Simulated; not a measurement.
# How the conductance of ZrN/CaO/ZrN changes with thickness, part 7 of 7

How fast does the current through ZrN/CaO/ZrN fall with each added layer? Both electrodes are ZrN rock salt(111); the barrier is CaO rock salt(111) (Ca and Ca faces). In the first transport cell, after relaxation, the nearest pair of electrode and barrier is Zr–Ca at 3.64 Å, at a slant, at the lower face and Zr–Ca at 3.64 Å, at a slant, at the upper one. All share a net of side 3.415 Å, which strains the lower electrode by +5.0 % and the barrier by +0.0 %, against typed lattice constants near PBE's. The first steps treat the bulk electrodes alone.

PBE DFT, plane waves, PAW files (the session's first sound run).

So far, transmission at the Fermi level (a spin, zone mean): step 4 (transmission over a wide range of energy) 0.00112; step 5 (conductance, atomic planes in the barrier 5, gap between the electrodes 11.74 Å) 0.00444; step 6 (conductance, 37 atoms) 9.6e-4; step 8 (conductance on a fine mesh, atomic planes in the barrier 11, gap between the …) 5.1e-5; step 11 (conductance, atomic planes in the barrier 17, gap between the electrodes 28.54 Å) 1.0e-6.

The structure was built from a prototype and need not be the compound's stable phase.

**15. A repeat with changed settings, 35 atoms: basis.xc_grid = 1**

This step: PBE DFT, plane waves, PAW files; ballistic transmission by layer matching between semi-infinite leads; changed: basis.xc_grid = 1.

System of this step: ZrN/CaO/ZrN. The cell holds 35 atoms: 16 Zr, 14 N, 3 Ca and 2 O. Cell: a = 3.415 Å, b = 3.415 Å, c = 60.927 Å, α = 90.0°, β = 90.0°, γ = 120.0°. Regions: left electrode, 15 atoms (8 Zr and 7 N); barrier, 5 atoms (3 Ca and 2 O); right electrode, 15 atoms (8 Zr and 7 N). Vacuum lies along c.

This run repeats an earlier one, its twin (the conductance run, 5 atomic planes between the electrodes), with one setting changed (basis.xc_grid; files written aside). It is meant to test whether the numerical route changes the result or only the time. Where the input is shown as a difference, that is against the step before, not the twin.

The input, input.yaml:

```yaml
crystal:
  lattice:
    - [3.415, 0.0, 0.0]
    - [-1.7075, 2.9574767539, 0.0]
    - [0.0, 0.0, 60.9274806193]
  atoms:
    - { symbol: Zr, position: [0.33333333, 0.66666667, 0.1148906853] }
    - { symbol: "N", position: [0.66666667, 0.33333333, 0.1358525338] }
    - { symbol: Zr, position: [0.0, 0.0, 0.1568143823] }
    - { symbol: "N", position: [0.33333333, 0.66666667, 0.1777762308] }
    - { symbol: Zr, position: [0.66666667, 0.33333333, 0.1987380793] }
    - { symbol: "N", position: [0.0, 0.0, 0.2196999279] }
    - { symbol: Zr, position: [0.33333333, 0.66666667, 0.2406617764] }
    - { symbol: "N", position: [0.66666667, 0.33333333, 0.2616236249] }
    - { symbol: Zr, position: [0.0, 0.0, 0.2825854734] }
    - { symbol: "N", position: [0.33333333, 0.66666667, 0.3035473219] }
    - { symbol: Zr, position: [0.66666667, 0.33333333, 0.3245091705] }
    - { symbol: "N", position: [0.0, 0.0, 0.345471019] }
    - { symbol: Zr, position: [0.33333333, 0.66666667, 0.3664328675] }
    - { symbol: "N", position: [0.66666667, 0.33333333, 0.387394716] }
    - { symbol: Zr, position: [0.0, 0.0, 0.4036228125] }
    - { symbol: Ca, position: [0.33333333, 0.66666667, 0.4537624861] }
    - { symbol: O, position: [0.66666667, 0.33333333, 0.4769415121] }
    - { symbol: Ca, position: [0.0, 0.0, 0.5000070769] }
    - { symbol: O, position: [0.33333333, 0.66666667, 0.5230726839] }
    - { symbol: Ca, position: [0.66666667, 0.33333333, 0.5462517786] }
    - { symbol: Zr, position: [0.0, 0.0, 0.5963770493] }
    - { symbol: "N", position: [0.33333333, 0.66666667, 0.612605284] }
    - { symbol: Zr, position: [0.66666667, 0.33333333, 0.6335671325] }
    - { symbol: "N", position: [0.0, 0.0, 0.654528981] }
    - { symbol: Zr, position: [0.33333333, 0.66666667, 0.6754908295] }
    - { symbol: "N", position: [0.66666667, 0.33333333, 0.6964526781] }
    - { symbol: Zr, position: [0.0, 0.0, 0.7174145266] }
    - { symbol: "N", position: [0.33333333, 0.66666667, 0.7383763751] }
    - { symbol: Zr, position: [0.66666667, 0.33333333, 0.7593382236] }
    - { symbol: "N", position: [0.0, 0.0, 0.7803000721] }
    - { symbol: Zr, position: [0.33333333, 0.66666667, 0.8012619207] }
    - { symbol: "N", position: [0.66666667, 0.33333333, 0.8222237692] }
    - { symbol: Zr, position: [0.0, 0.0, 0.8431856177] }
    - { symbol: "N", position: [0.33333333, 0.66666667, 0.8641474662] }
    - { symbol: Zr, position: [0.66666667, 0.33333333, 0.8851093147] }
kpoints:
  mp_grid: { grid: [12, 12, 1] }
scf:
  occupations: { method: fermi_dirac, width: 0.1 }
  max_iter: 150
hamiltonian:
  xc: pbe
output:
  transmission:
    kmesh: [30, 30]
    e_range: [-0.26, 0.27]
    de: 0.0375
    leads: [[6, 8], [27, 29]]
basis:
  xc_grid: 1
```

On the command line:

```sh
$ dft run input.yaml --threads 4 --pin off --max-ram 12288MiB --backend cpu --events-out ev --progress --plain --runs-dir out
```

Numbers of over 12 decimals in the logs are rounded to 6 here.

The log of the run:

```text
[...]
Crystal: 35 atoms, lattice volume = 615.354 Å³
Basis set: ecut = 420 eV, 11999 PW (Γ)
Bands: 187, of which v1, the nominal top of the filled ones, is band 152 counted from 1 (151 counted from 0)
Symmetry: 12 space group operations
[...]
k-points: 19 of 144
[...]
SCF iter   1: F=—  HF=-78953.476371 eV  |F-HF|=—  |Δ(HF+E_count)|=         —  Δρ=1.18e-2  dr2=2.10e2  ethr=1.77e-3  ⟨swp⟩=13.8  Hψ=22503  notcnv=0
[...]
SCF iter  10: F=-78952.893714 eV  HF=-78952.893714 eV  |F-HF|=1.83e-8  |Δ(HF+E_count)|=   8.48e-8  Δρ=2.25e-6  dr2=6.32e-8  ethr=3.29e-11  ⟨swp⟩=14.1  Hψ=13328  notcnv=0
SCF 1 converged in 10 iterations: F = -78952.893714 eV  dr2 = 6.32e-8
[...]
transmission: 458 of 4550 steps passed
transmission: 916 of 4550 steps passed
[...]
transmission: 4550 of 4550 steps passed
SCF converged after 10 iterations
Free energy (F): -78952.893714 eV
[...]
Internal energy: -78952.322938 eV  (E = F + TS)
E sigma→0 (E₀):  -78952.608326 eV
Entropy (-TS):   -0.570777 eV (-16.308 meV/atom)
Fermi energy:    11.192518 eV
[...]
--- Band table (eV; the first three rows and the last of 19) ---
  k-point 0: bands = [... 148 lower, 10.8086, 10.8086, 10.8086, 10.8086, 11.2785, 11.2785, 11.2785, 11.2785, ... 31 higher]
  k-point 1: bands = [... 148 lower, 10.7197, 10.7197, 10.9681, 10.9701, 10.9701, 10.9701, 11.3006, 11.3012, ... 31 higher]
  k-point 2: bands = [... 148 lower, 10.7311, 10.7326, 11.1550, 11.1550, 11.2164, 11.2183, 11.3852, 11.3852, ... 31 higher]
  k-point 18: bands = [... 148 lower, 11.1302, 11.1356, 11.5040, 11.5040, 11.5918, 11.5952, 11.5952, 11.5961, ... 31 higher]
--- Transmission ---
  basis      : 85 plane waves across, 50 finite elements along
  points     : 91, standing for a mesh of 30 x 30
[...]
filled         : 16.8 meV under the level at which it is neutral
    channels       : 1.405556e0 a spin
[...]
slowest decay  : 0.1591 /Å at (0.3333, 0.3333)
[...]
filled         : 16.8 meV under the level at which it is neutral
    channels       : 1.405556e0 a spin
[...]
slowest decay  : 0.1591 /Å at (0.3333, 0.3333)
  junction   : crystal 0 to crystal 1, 17.09 to 43.84 Å
    transmission   : 4.440154e-3 a spin
[...]
resistance     : 1.1256e-1 Ω µm² beyond half of each lead's own
```

The job ended after 5.2 min (4 threads of Intel Xeon Platinum 8259CL at 2.50GHz (Skylake/Cascade Lake), shared host; peak memory 3.5 GiB).

Numbers from this step:

```
free energy                                         : -78952.8937 eV
Fermi energy                                        : 11.19 eV
transmission at the Fermi level (a spin, zone mean) : 0.004440
potential step in the upper lead                    : 41.6 meV
junction conductance                                : 8.81e12 S/m²
error estimates by source, in the log's order       : 2.5, 0, 7.2, 394.6, 53.9 %
resistance-area product beyond the leads            : 0.1126 Ω um²
```

One spin. Transmission, zone mean against energy, zero at the Fermi level:

```
energy (eV)  transmission, zone mean
     -0.260                   4.1e-4
     -0.223                   4.8e-4
     -0.185                   5.6e-4
     -0.147                   6.4e-4
     -0.110                   9.2e-4
     -0.072                  0.00147
     -0.035                  0.00224
      0.003                  0.00444
      0.040                   0.0111
      0.077                   0.0565
      0.115                    0.137
      0.152                   0.0883
      0.190                   0.0171
      0.228                  0.00398
      0.265                  0.00212
```

One spin. Table of open channels, zone mean, lower lead = upper lead by energy, zero at the Fermi level:

| energy (eV) | open channels, zone mean, lower lead = upper lead |
| --- | --- |
| -0.260 | 1.29 |
| -0.223 | 1.33 |
| -0.185 | 1.34 |
| -0.147 | 1.37 |
| -0.110 | 1.38 |
| -0.072 | 1.40 |
| -0.035 | 1.43 |
| 0.003 | 1.41 |
| 0.040 | 1.43 |
| 0.077 | 1.45 |
| 0.115 | 1.47 |
| 0.152 | 1.48 |
| 0.190 | 1.48 |
| 0.228 | 1.52 |
| 0.265 | 1.53 |

Transmission over k1 and k2. At 0.0025 eV from the Fermi level; zeros and values more than six decades under the largest are shown at that floor.

log10 of the mean of each cell. Values, 12 rows by 16 columns:
```
-1.7 -2.1 -2.0 -2.2 -3.7 -2.8 -2.0 -2.2 -1.8 -1.9 -2.5 -2.4 -2.6 -2.2 -2.8 -2.0
-2.0 -2.1 -2.4 -2.1 -2.8 -4.4 -2.5 -2.2 -2.5 -2.1 -2.0 -2.3 -2.2 -2.5 -2.4 -2.3
-3.1 -2.5 -2.3 -2.5 -2.7 -3.7 -3.9 -2.7 -2.6 -2.1 -2.8 -3.2 -3.0 -2.4 -2.4 -2.7
-2.5 -3.8 -4.3 -3.2 -3.1 -3.5 -4.6 -3.5 -3.1 -3.2 -4.3 -4.1 -3.3 -2.1 -3.1 -2.4
-2.0 -2.1 -2.5 -3.0 -4.7 -4.1 -3.5 -3.6 -3.6 -4.2 -5.0 -3.6 -2.4 -1.9 -2.2 -2.1
-1.6 -2.2 -2.3 -2.5 -2.9 -3.8 -3.6 -4.5 -4.4 -3.7 -3.8 -2.9 -2.4 -2.4 -2.3 -1.7
-1.7 -2.0 -2.2 -2.1 -2.5 -3.4 -4.0 -3.7 -4.1 -3.8 -3.6 -3.6 -2.9 -2.3 -2.2 -2.1
-2.2 -2.5 -2.1 -2.2 -3.9 -4.5 -5.0 -4.1 -3.6 -3.7 -3.7 -4.3 -4.7 -4.1 -2.6 -2.1
-2.5 -2.5 -2.3 -2.5 -3.5 -4.0 -3.4 -2.5 -3.0 -3.9 -4.6 -3.0 -2.8 -2.7 -3.9 -3.6
-2.2 -2.3 -2.4 -2.6 -2.3 -2.2 -1.9 -2.2 -2.6 -2.4 -4.4 -3.2 -2.3 -2.3 -2.1 -2.1
-2.2 -3.1 -2.4 -2.4 -2.5 -2.9 -2.2 -2.2 -2.4 -2.1 -2.8 -4.1 -2.6 -2.1 -2.4 -2.2
-1.5 -2.1 -2.2 -2.5 -2.5 -2.2 -2.1 -1.6 -1.6 -2.0 -2.0 -2.8 -3.2 -2.0 -2.2 -1.7
```
Columns: k1 (b1) from -0.5 to 0.467; rows upwards: k2 (b2) from -0.5 to 0.467.

The energy agrees with the twin's within 2e-6 eV and the result to the printed digits, after as many cycles: the change makes no difference here.

**16. Summary of results**

- 1/G at 11.7 Å gap: 0.113 Ω um²
- 1/G at 28.5 Å gap: 67.5 Ω um²
- decay constant β: 0.38 Å⁻¹

**Reading.** A fit of ln G against d gives β = 0.38 Å⁻¹, and step by step the slopes are 0.37, 0.37, 0.37, 0.39, 0.39 and 0.40 Å⁻¹. They agree within a fifth, so G falls as one exponential, by a factor of ten every 6.1 Å. At the Fermi level the layers of the barrier in the wide-window run (7 planes) hold from 5.1e-4 to 0.12 states an eV and atom. A semilocal functional narrows gaps, which tends to make the decay too slow. The program's largest error estimate on these conductances is 12779 %, from the leads' potential steps, in the run that gave 1.5e10 S/m², so that value may be off by a large factor, and what is derived from it shares the doubt. In 6 of these 7 runs a lead's potential steps by more than 25 meV, which the program flags as too much. No spin-orbit coupling, phonons, disorder or image charges enter; the interfaces are ordered, one cell wide and lattice-matched by strain. Semilocal gaps are too small, which can bring a band edge of the barrier nearer to the Fermi level than it is.

[Logs are printed without paths, hosts, clocks, repeated set-up lines and the standing remarks that a program may print on its own settings, such as how far it seeks lower states.]

[Hosts, paths, dates, database ids (printed as entryN), source tags and the programs' standing remarks are cut or masked in the printed files.]
